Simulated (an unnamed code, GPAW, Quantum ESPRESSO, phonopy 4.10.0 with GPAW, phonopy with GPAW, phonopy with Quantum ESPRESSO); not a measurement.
# NaSnH3 (Pm-3m): frozen phonons in the unit cell, part 2 of 2

Wanted: relaxed cell and Γ modes of NaSnH3 (Pm-3m), from more than one program.

Quantum ESPRESSO 7.5; DFT LDA, scalar-relativistic, plane waves, JTH PAW pseudopotentials (first level; the others are named where they enter).

So far, highest optical zone-centre mode (no LO-TO term) (cm⁻¹): step 5 (force constants by phonopy, Quantum ESPRESSO LDA (own cell)) 439.

The structure was built from a prototype and need not be the compound's stable phase.

## (7) Forces on displaced atoms, GPAW LDA (own cell)

Level of this step: DFT LDA, scalar-relativistic, plane waves, GPAW PAW setups (GPAW).

forces.py

```python
import os
import numpy as np
from ase.io import read, write
from gpaw import GPAW, PW, FermiDirac
from glob import glob
from ase.parallel import parprint, world

def calculator(label):
    return GPAW(mode=PW(650), xc='LDA', kpts={'size': (8, 8, 8), 'gamma': True}, occupations=FermiDirac(0.1),
                convergence={'forces': 1e-4, 'density': 1e-7}, maxiter=200, txt=label + '.txt')

forces = []
for name in sorted(glob('POSCAR-*')):
    atoms = read(name, format='vasp')
    atoms.calc = calculator(name.replace('POSCAR', 'disp'))
    forces.append(atoms.get_forces())
    parprint(name, 'energy', round(atoms.get_potential_energy(), 6), 'eV  largest force', round(float(abs(forces[-1]).max()), 5), 'eV/A', flush=True)
if world.rank == 0:
    np.save('forces.npy', np.array(forces))
```

POSCAR

```
Na Sn H 
 1.0000000000000000
     4.1470499000000016    0.0000000000000000    0.0000000000000000
     0.0000000000000000    4.1470499000000016    0.0000000000000000
     0.0000000000000000    0.0000000000000000    4.1470499000000016
 Na  Sn  H  
   1   1   3
Direct
  0.0000000000000000  0.0000000000000000  0.0000000000000000
  0.5000000000000000  0.5000000000000000  0.5000000000000000
  0.5000000000000000  0.5000000000000000  0.0000000000000000
  0.5000000000000000  0.0000000000000000  0.5000000000000000
  0.0000000000000000  0.5000000000000000  0.5000000000000000
```

displace.py

```python
import phonopy
from phonopy.interface.calculator import read_crystal_structure, write_supercells_with_displacements

cell, info = read_crystal_structure('POSCAR', interface_mode='vasp')
ph = phonopy.Phonopy(cell, supercell_matrix=[1, 1, 1], primitive_matrix='P')
ph.generate_displacements(distance=0.02)
write_supercells_with_displacements('vasp', ph.supercell, ph.supercells_with_displacements)
ph.save('phonopy_disp.yaml')
print(len(ph.supercells_with_displacements), 'displaced supercells of', len(ph.supercell), 'atoms')
```

Launch:

```console
> python displace.py
> mpirun -n 4 gpaw python forces.py
```

Log:

```text
POSCAR-001 energy -15.738724 eV  largest force 0.01404 eV/A
POSCAR-002 energy -15.738627 eV  largest force 0.03727 eV/A
POSCAR-003 energy -15.73886 eV  largest force 0.02668 eV/A
```

Worked out from the results:

```
net force left over, by displaced cell : 0, 0, 0 eV/Å
```

The largest force components lie between 0.014 and 0.037 eV/Å. The forces are taken at 650 eV, well under the cutoff of the relaxation, so they carry a larger basis error.

## (8) Force constants by phonopy, GPAW LDA (own cell)

phonons.py

```python
import numpy as np
import phonopy

ph = phonopy.load('phonopy_disp.yaml', produce_fc=False, is_nac=False)
f = np.load('forces.npy')
ph.forces = f - f.mean(axis=1, keepdims=True)
ph.produce_force_constants()
ph.symmetrize_force_constants()
ph.run_qpoints([[0, 0, 0]])
print('THz', np.round(ph.qpoints.frequencies[0], 3))
ph.set_irreps([0, 0, 0], degeneracy_tolerance=0.05)
ph.show_irreps()
```

Launch:

```console
> python phonons.py
```

Log:

```text
THz [-21.489 -21.489 -21.489  -1.591  -1.591  -1.591  -0.      0.      0.
  12.865  12.865  12.865  13.534  13.534  13.534]

-------------------------------
  Irreducible representations
-------------------------------
q-point: [0. 0. 0.]
Point group: m-3m
Point group at q-point: m-3m

Original rotation matrices:

     1         2         3         4         5         6
 --------  --------  --------  --------  --------  --------
  1  0  0  -1  0  0   0 -1  0   0  1  0  -1  0  0   1  0  0
  0  1  0   0 -1  0   1  0  0  -1  0  0   0 -1  0   0  1  0
  0  0  1   0  0 -1   0  0  1   0  0 -1   0  0  1   0  0 -1

     7         8         9        10        11        12
 --------  --------  --------  --------  --------  --------
  0  1  0   0 -1  0   1  0  0  -1  0  0   0 -1  0   0  1  0
 -1  0  0   1  0  0   0 -1  0   0  1  0  -1  0  0   1  0  0
  0  0  1   0  0 -1   0  0 -1   0  0  1   0  0 -1   0  0  1

    13        14        15        16        17        18
 --------  --------  --------  --------  --------  --------
 -1  0  0   1  0  0   0  1  0   0 -1  0   0  0  1   0  0 -1
  0  1  0   0 -1  0   1  0  0  -1  0  0   1  0  0  -1  0  0
  0  0 -1   0  0  1   0  0 -1   0  0  1   0  1  0   0 -1  0

    19        20        21        22        23        24
 --------  --------  --------  --------  --------  --------
  0  0  1   0  0 -1   0  0  1   0  0 -1   0  0  1   0  0 -1
  0 -1  0   0  1  0  -1  0  0   1  0  0   0  1  0   0 -1  0
  1  0  0  -1  0  0   0 -1  0   0  1  0  -1  0  0   1  0  0

    25        26        27        28        29        30
 --------  --------  --------  --------  --------  --------
  0  0 -1   0  0  1   0  0 -1   0  0  1   0  0 -1   0  0  1
  1  0  0  -1  0  0   0 -1  0   0  1  0  -1  0  0   1  0  0
  0 -1  0   0  1  0  -1  0  0   1  0  0   0  1  0   0 -1  0

    31        32        33        34        35        36
 --------  --------  --------  --------  --------  --------
  0  0 -1   0  0  1   0  1  0   0 -1  0   1  0  0  -1  0  0
[...]
37        38        39        40        41        42
 --------  --------  --------  --------  --------  --------
[...]
43        44        45        46        47        48
 --------  --------  --------  --------  --------  --------
[...]
Transformation matrix:

 1.000  0.000  0.000
 0.000  1.000  0.000
 0.000  0.000  1.000

Rotation matrices after transformation matrix:

     E         i        C4        S4       C4^2       sgh
 --------  --------  --------  --------  --------  --------
[...]
C4        S4       C4^2       sgh       C2        sgd
 --------  --------  --------  --------  --------  --------
[...]
C4^2       sgh       C2        sgd       C3        S6
 --------  --------  --------  --------  --------  --------
[...]
C2        sgd       C3        S6        C4        S4
 --------  --------  --------  --------  --------  --------
[...]
C3        S6        C2        sgd       C3        S6
 --------  --------  --------  --------  --------  --------
[...]
C4        S4        C3        S6        C4        S4
 --------  --------  --------  --------  --------  --------
[...]
0  1  0   0 -1  0   0  0  1   0  0 -1   0  0  1   0  0 -1
  1  0  0  -1  0  0   1  0  0  -1  0  0   0 -1  0   0  1  0

    C3        S6        C2        sgd       C3        S6
 --------  --------  --------  --------  --------  --------
  0 -1  0   0  1  0  -1  0  0   1  0  0   0 -1  0   0  1  0
  0  0  1   0  0 -1   0  0  1   0  0 -1   0  0 -1   0  0  1
 -1  0  0   1  0  0   0  1  0   0 -1  0   1  0  0  -1  0  0

    C2        sgd       C3        S6        C4        S4
 --------  --------  --------  --------  --------  --------
 -1  0  0   1  0  0   0  1  0   0 -1  0   1  0  0  -1  0  0
  0  0 -1   0  0  1   0  0 -1   0  0  1   0  0 -1   0  0  1
  0 -1  0   0  1  0  -1  0  0   1  0  0   0  1  0   0 -1  0

Character table:

  1 ( -21.489): T1u
    ( 3,   0.0) ( 3, 180.0) ( 1,   0.0) ( 1, 180.0) ( 1, 180.0) ( 1,   0.0)
    ( 1,   0.0) ( 1, 180.0) ( 1, 180.0) ( 1,   0.0) ( 1, 180.0) ( 1,   0.0)
    ( 1, 180.0) ( 1,   0.0) ( 1, 180.0) ( 1,   0.0) ( 0,   0.0) ( 0,   0.0)
    ( 1, 180.0) ( 1,   0.0) ( 0,   0.0) ( 0,   0.0) ( 1,   0.0) ( 1, 180.0)
    ( 0,   0.0) ( 0,   0.0) ( 1, 180.0) ( 1,   0.0) ( 0,   0.0) ( 0,   0.0)
    ( 1,   0.0) ( 1, 180.0) ( 0,   0.0) ( 0,   0.0) ( 1,   0.0) ( 1, 180.0)
    ( 0,   0.0) ( 0,   0.0) ( 1, 180.0) ( 1,   0.0) ( 0,   0.0) ( 0,   0.0)
    ( 1, 180.0) ( 1,   0.0) ( 0,   0.0) ( 0,   0.0) ( 1,   0.0) ( 1, 180.0)

  4 (  -1.591): T1u
    ( 3,   0.0) ( 3, 180.0) ( 1,   0.0) ( 1, 180.0) ( 1, 180.0) ( 1,   0.0)
    ( 1,   0.0) ( 1, 180.0) ( 1, 180.0) ( 1,   0.0) ( 1, 180.0) ( 1,   0.0)
    ( 1, 180.0) ( 1,   0.0) ( 1, 180.0) ( 1,   0.0) ( 0,   0.0) ( 0,   0.0)
    ( 1, 180.0) ( 1,   0.0) ( 0,   0.0) ( 0,   0.0) ( 1,   0.0) ( 1, 180.0)
    ( 0,   0.0) ( 0,   0.0) ( 1, 180.0) ( 1,   0.0) ( 0,   0.0) ( 0,   0.0)
    ( 1,   0.0) ( 1, 180.0) ( 0,   0.0) ( 0,   0.0) ( 1,   0.0) ( 1, 180.0)
    ( 0,   0.0) ( 0,   0.0) ( 1, 180.0) ( 1,   0.0) ( 0,   0.0) ( 0,   0.0)
    ( 1, 180.0) ( 1,   0.0) ( 0,   0.0) ( 0,   0.0) ( 1,   0.0) ( 1, 180.0)

  7 (  -0.000): T1u
[...]
10 (  12.865): T2u
[...]
13 (  13.534): T1u
    ( 3,   0.0) ( 3, 180.0) ( 1,   0.0) ( 1, 180.0) ( 1, 180.0) ( 1,   0.0)
    ( 1,   0.0) ( 1, 180.0) ( 1, 180.0) ( 1,   0.0) ( 1, 180.0) ( 1,   0.0)
    ( 1, 180.0) ( 1,   0.0) ( 1, 180.0) ( 1,   0.0) ( 0,   0.0) ( 0,   0.0)
    ( 1, 180.0) ( 1,   0.0) ( 0,   0.0) ( 0,   0.0) ( 1,   0.0) ( 1, 180.0)
    ( 0,   0.0) ( 0,   0.0) ( 1, 180.0) ( 1,   0.0) ( 0,   0.0) ( 0,   0.0)
    ( 1,   0.0) ( 1, 180.0) ( 0,   0.0) ( 0,   0.0) ( 1,   0.0) ( 1, 180.0)
    ( 0,   0.0) ( 0,   0.0) ( 1, 180.0) ( 1,   0.0) ( 0,   0.0) ( 0,   0.0)
    ( 1, 180.0) ( 1,   0.0) ( 0,   0.0) ( 0,   0.0) ( 1,   0.0) ( 1, 180.0)
```

Numbers from this step:

```yaml
highest_optical_zone_centre_mode_no_lo_to_term: 451.4 cm⁻¹
lowest_optical_zone_centre_mode: -716.8 cm⁻¹
```

No LO-TO term; unit eigenvectors of the mass-weighted matrix. Modes at Γ, with each element's share of the kinetic energy (negative means imaginary):

```tsv
mode	frequency (cm⁻¹)	symmetry	Na %	Sn %	H %
1	-716.8	T1u	0	1	99
2	-716.8	T1u	0	1	99
3	-716.8	T1u	0	1	99
4	-53.1	T1u	83	14	3
5	-53.1	T1u	83	14	3
6	-53.1	T1u	83	14	3
7	0.0	T1u	16	82	2
8	0.0	T1u	16	82	2
9	0.0	T1u	16	82	2
10	429.1	T2u	0	0	100
11	429.1	T2u	0	0	100
12	429.1	T2u	0	0	100
13	451.4	T1u	1	3	96
14	451.4	T1u	1	3	96
15	451.4	T1u	1	3	96
```

Displacements in mode 1 (-716.8 cm⁻¹), the largest set to 1:
```
Na1  0.00  0.00  0.00
Sn2  0.00  0.00 -0.01
H3   0.00  0.00  1.00
H4   0.00 -0.05  0.03
H5   0.00  0.00  0.03
```

Displacements in mode 11 (429.1 cm⁻¹), the largest set to 1:
```
Na1  0.00  0.00  0.00
Sn2  0.00  0.00  0.00
H3  -0.05  1.00  0.00
H4   0.05  0.00 -0.50
H5   0.00 -1.00  0.50
```

The highest optical mode goes from 439 cm⁻¹ in the first level to 451 cm⁻¹, in a cell 0.9 % smaller, which alone would push it that way.

## (9) The two compared: Quantum ESPRESSO LDA JTH PAW 50 (own cell) and GPAW LDA 650 (own cell)

Both runs label their modes, so like is set beside like.

Worked out from the results:

```yaml
root_mean_square_difference: 61.52 cm⁻¹
largest_difference: 111.5 cm⁻¹
```

Optical modes, paired by symmetry label. Frequencies side by side, by row:

```tsv
q (reciprocal lattice)	mode	Quantum ESPRESSO LDA JTH PAW 50 (own cell) (cm⁻¹)	GPAW LDA 650 (own cell) (cm⁻¹)
0 0 0	1	-828.3	-716.8
0 0 0	2	-828.3	-716.8
0 0 0	3	-828.3	-716.8
0 0 0	4	-56.44	-53.07
0 0 0	5	-56.44	-53.07
0 0 0	6	-56.44	-53.07
0 0 0	10	378.6	429.1
0 0 0	11	378.6	429.1
0 0 0	12	378.6	429.1
0 0 0	13	439.2	451.4
0 0 0	14	439.2	451.4
0 0 0	15	439.2	451.4
```

The largest difference on the solved modes is 111.5 cm⁻¹, 13 % of the first level's largest frequency in size, on a mode that goes from 828i to 717i cm⁻¹.

## (10) Forces on displaced atoms, GPAW LDA szp(dzp)

Atomic orbitals (szp(dzp)) on a grid make a smaller and less complete basis than plane waves.

This step: DFT LDA, scalar-relativistic, numerical atomic orbitals (szp(dzp)), GPAW PAW setups (GPAW 26.7.0).

forces.py, as its differences from that of step 7:

```diff
@@ -3,3 +3,3 @@
 from ase.io import read, write
-from gpaw import GPAW, PW, FermiDirac
+from gpaw import GPAW, FermiDirac
 from glob import glob
@@ -8,4 +8,4 @@
 def calculator(label):
-    return GPAW(mode=PW(650), xc='LDA', kpts={'size': (8, 8, 8), 'gamma': True}, occupations=FermiDirac(0.1),
-                convergence={'forces': 1e-4, 'density': 1e-7}, maxiter=200, txt=label + '.txt')
+    return GPAW(mode='lcao', basis='szp(dzp)', h=0.14, xc='LDA', kpts={'size': (8, 8, 8), 'gamma': True},
+                occupations=FermiDirac(0.1), convergence={'density': 1e-7}, maxiter=200, txt=label + '.txt')
```

POSCAR

```
Na Sn H 
 1.0000000000000000
     4.1591679999999984    0.0000000000000000    0.0000000000000000
     0.0000000000000000    4.1591679999999984    0.0000000000000000
     0.0000000000000000    0.0000000000000000    4.1591679999999984
 Na  Sn  H  
   1   1   3
Direct
  0.0000000000000000  0.0000000000000000  0.0000000000000000
  0.5000000000000000  0.5000000000000000  0.5000000000000000
  0.5000000000000000  0.5000000000000000  0.0000000000000000
  0.5000000000000000  0.0000000000000000  0.5000000000000000
  0.0000000000000000  0.5000000000000000  0.5000000000000000
```

displace.py is that of step 7.

Launch:

```console
> python displace.py
> mpirun -n 4 gpaw python forces.py
```

Log:

```text
POSCAR-001 energy -14.917493 eV  largest force 0.01314 eV/A
POSCAR-002 energy -14.917462 eV  largest force 0.04047 eV/A
POSCAR-003 energy -14.917809 eV  largest force 0.04367 eV/A
```

Worked out from the results:

```yaml
net_force_left_over_by_displaced_cell: 1.00e-5, 0.0024, 0.01519 eV/Å
```

The largest force components lie between 0.013 and 0.044 eV/Å. The forces don't sum to zero: up to 0.015 eV/Å is left over, a ripple of the grid that the frequencies inherit.

## (11) Force constants by phonopy, GPAW LDA szp(dzp)

phonons.py is that of step 8.

Launch:

```console
> python phonons.py
```

Log:

```text
THz [-25.907 -25.907 -25.907  -1.466  -1.466  -1.466  -0.     -0.      0.
   7.415   7.415   7.415  11.656  11.656  11.656]

-------------------------------
  Irreducible representations
-------------------------------
q-point: [0. 0. 0.]
Point group: m-3m
Point group at q-point: m-3m

Original rotation matrices:

     1         2         3         4         5         6
 --------  --------  --------  --------  --------  --------
  1  0  0  -1  0  0   0 -1  0   0  1  0  -1  0  0   1  0  0
  0  1  0   0 -1  0   1  0  0  -1  0  0   0 -1  0   0  1  0
  0  0  1   0  0 -1   0  0  1   0  0 -1   0  0  1   0  0 -1

     7         8         9        10        11        12
 --------  --------  --------  --------  --------  --------
[...]
13        14        15        16        17        18
 --------  --------  --------  --------  --------  --------
[...]
37        38        39        40        41        42
[...]
43        44        45        46        47        48
[...]
Transformation matrix:

 1.000  0.000  0.000
[...]
C2        sgd       C3        S6        C4        S4
[...]
C3        S6        C2        sgd       C3        S6
[...]
C4        S4        C3        S6        C4        S4
[...]
C3        S6        C2        sgd       C3        S6
 --------  --------  --------  --------  --------  --------
[...]
C2        sgd       C3        S6        C4        S4
 --------  --------  --------  --------  --------  --------
[...]
0  0 -1   0  0  1   0  0 -1   0  0  1   0  0 -1   0  0  1
  0 -1  0   0  1  0  -1  0  0   1  0  0   0  1  0   0 -1  0

Character table:

  1 ( -25.907): T1u
    ( 3,   0.0) ( 3, 180.0) ( 1,   0.0) ( 1, 180.0) ( 1, 180.0) ( 1,   0.0)
    ( 1,   0.0) ( 1, 180.0) ( 1, 180.0) ( 1,   0.0) ( 1, 180.0) ( 1,   0.0)
    ( 1, 180.0) ( 1,   0.0) ( 1, 180.0) ( 1,   0.0) ( 0,   0.0) ( 0,   0.0)
[...]
4 (  -1.466): T1u
[...]
7 (  -0.000): T1u
[...]
10 (   7.415): T2u
[...]
13 (  11.656): T1u
[...]
( 0,   0.0) ( 0,   0.0) ( 1, 180.0) ( 1,   0.0) ( 0,   0.0) ( 0,   0.0)
    ( 1, 180.0) ( 1,   0.0) ( 0,   0.0) ( 0,   0.0) ( 1,   0.0) ( 1, 180.0)
```

Worked out from the results:

```
highest optical zone-centre mode (no LO-TO term) : 388.8 cm⁻¹
lowest optical zone-centre mode                  : -864.1 cm⁻¹
```

No LO-TO term; unit eigenvectors of the mass-weighted matrix. The modes at Γ (shares of kinetic energy by element, %) (negative means imaginary):

```tsv
mode	frequency (cm⁻¹)	symmetry	Na %	Sn %	H %
1	-864.1	T1u	0	1	99
2	-864.1	T1u	0	1	99
3	-864.1	T1u	0	1	99
4	-48.9	T1u	82	14	4
5	-48.9	T1u	82	14	4
6	-48.9	T1u	82	14	4
7	0.0	T1u	16	82	2
8	0.0	T1u	16	82	2
9	0.0	T1u	16	82	2
10	247.3	T2u	0	0	100
11	247.3	T2u	0	0	100
12	247.3	T2u	0	0	100
13	388.8	T1u	2	4	94
14	388.8	T1u	2	4	94
15	388.8	T1u	2	4	94
```

Displacements in mode 2 (-864.1 cm⁻¹), the largest set to 1:
```
Na1  0.00  0.00  0.00
Sn2  0.00  0.00 -0.01
H3   0.00  0.01  1.00
H4   0.00 -0.24 -0.06
H5   0.00  0.01 -0.06
```

Displacements in mode 13 (388.8 cm⁻¹), the largest set to 1:
```
Na1  0.00 -0.02  0.04
Sn2  0.00  0.01 -0.03
H3   0.00 -0.54  0.10
H4   0.00 -0.05  1.00
H5   0.00 -0.54  1.00
```

The highest optical mode goes from 439 cm⁻¹ in the first level to 389 cm⁻¹ in the same cell.

## (12) Side by side: Quantum ESPRESSO LDA JTH PAW 50 (own cell) and GPAW LDA szp(dzp)

Worked out from the results:

- root-mean-square difference: 72.66 cm⁻¹
- largest difference: 131.3 cm⁻¹

Optical modes, paired by symmetry label. Frequencies side by side, by row:

```tsv
q (reciprocal lattice)	mode	Quantum ESPRESSO LDA JTH PAW 50 (own cell) (cm⁻¹)	GPAW LDA szp(dzp) (cm⁻¹)
0 0 0	1	-828.3	-864.1
0 0 0	2	-828.3	-864.1
0 0 0	3	-828.3	-864.1
0 0 0	4	-56.44	-48.89
0 0 0	5	-56.44	-48.89
0 0 0	6	-56.44	-48.89
0 0 0	10	378.6	247.3
0 0 0	11	378.6	247.3
0 0 0	12	378.6	247.3
0 0 0	13	439.2	388.8
0 0 0	14	439.2	388.8
0 0 0	15	439.2	388.8
```

The largest difference on the solved modes is 131.3 cm⁻¹, 16 % of the first level's largest frequency in size, on a mode that goes from 379 to 247 cm⁻¹.

## (13) All levels side by side

Results are set side by side.

Optical modes at the zone centre, no LO-TO term. Levels:

```tsv
level	volume (Å³/atom)	highest (cm⁻¹)	median (cm⁻¹)	lowest optical (cm⁻¹)	imaginary modes
Quantum ESPRESSO LDA JTH PAW 50 (own cell)	14.39	439.2	161.1	-828.3	6
GPAW LDA 650 (own cell)	14.26	451.4	188	-716.8	6
GPAW LDA szp(dzp)	14.39	388.8	99.2	-864.1	6
```

The highest mode spans 388.8 to 451.4 cm⁻¹ over the rows.

## (14) What came out

```json
{"space group after relaxation": "Pm-3m", "highest and lowest optical mode, Quantum ESPRESSO LDA JTH PAW 50 (own cell)": "439 and -828 cm⁻¹", "highest and lowest optical mode, GPAW LDA 650 (own cell)": "451 and -717 cm⁻¹", "highest and lowest optical mode, GPAW LDA szp(dzp)": "389 and -864 cm⁻¹", "highest optical zone-centre mode (no LO-TO term) (first level)": "439.2 cm⁻¹"}
```

What this shows: With Quantum ESPRESSO LDA the optical modes of NaSnH3 at the zone centre run from 828i to 439 cm⁻¹, so the structure is a saddle point at this level. Without the LO-TO term the highest polar mode is the transverse one. In the first level's cell, GPAW LDA szp(dzp) misses Quantum ESPRESSO LDA JTH PAW 50 by 8.8 % of its largest frequency in size (root mean square). Each in its own relaxed cell, GPAW LDA 650 misses Quantum ESPRESSO LDA JTH PAW 50 by 7.4 % of its largest frequency in size (root mean square). GPAW LDA 650 (own cell) and GPAW LDA szp(dzp) stand 15 % apart by the same measure. Imaginary modes count as negative numbers here; near zero a small change of the force constants moves a frequency far, so these shares overstate differences in soft modes and another measure could rank the levels otherwise. The forces of GPAW LDA szp(dzp) don't sum to zero, a ripple of the grid, which takes part in the differences above. Every level has imaginary modes at the zone centre, so this structure is a saddle point. No LO-TO term was added to the displaced-cell results, so polar modes near Γ lack their splitting. These are harmonic frequencies at zero temperature: anharmonic shifts and linewidths and thermal expansion are left out. The unnamed code's run uses PAW files made for PBE under another functional. The structure is a hypothetical one, built on a prototype. The electrons are smeared by 0.1 eV in the forces, which acts like an electron temperature; in a metal or semimetal, modes can move by several per cent with it and with the k mesh.

[Host names and launcher messages were left out of these logs when they were recorded.]

[Logs are printed without paths, hosts, clocks, repeated set-up lines and the standing remarks that a program may print on its own settings, such as how far it seeks lower states.]

[Hosts, paths, dates, database ids (printed as entryN), source tags and the programs' standing remarks are cut or masked in the printed files.]
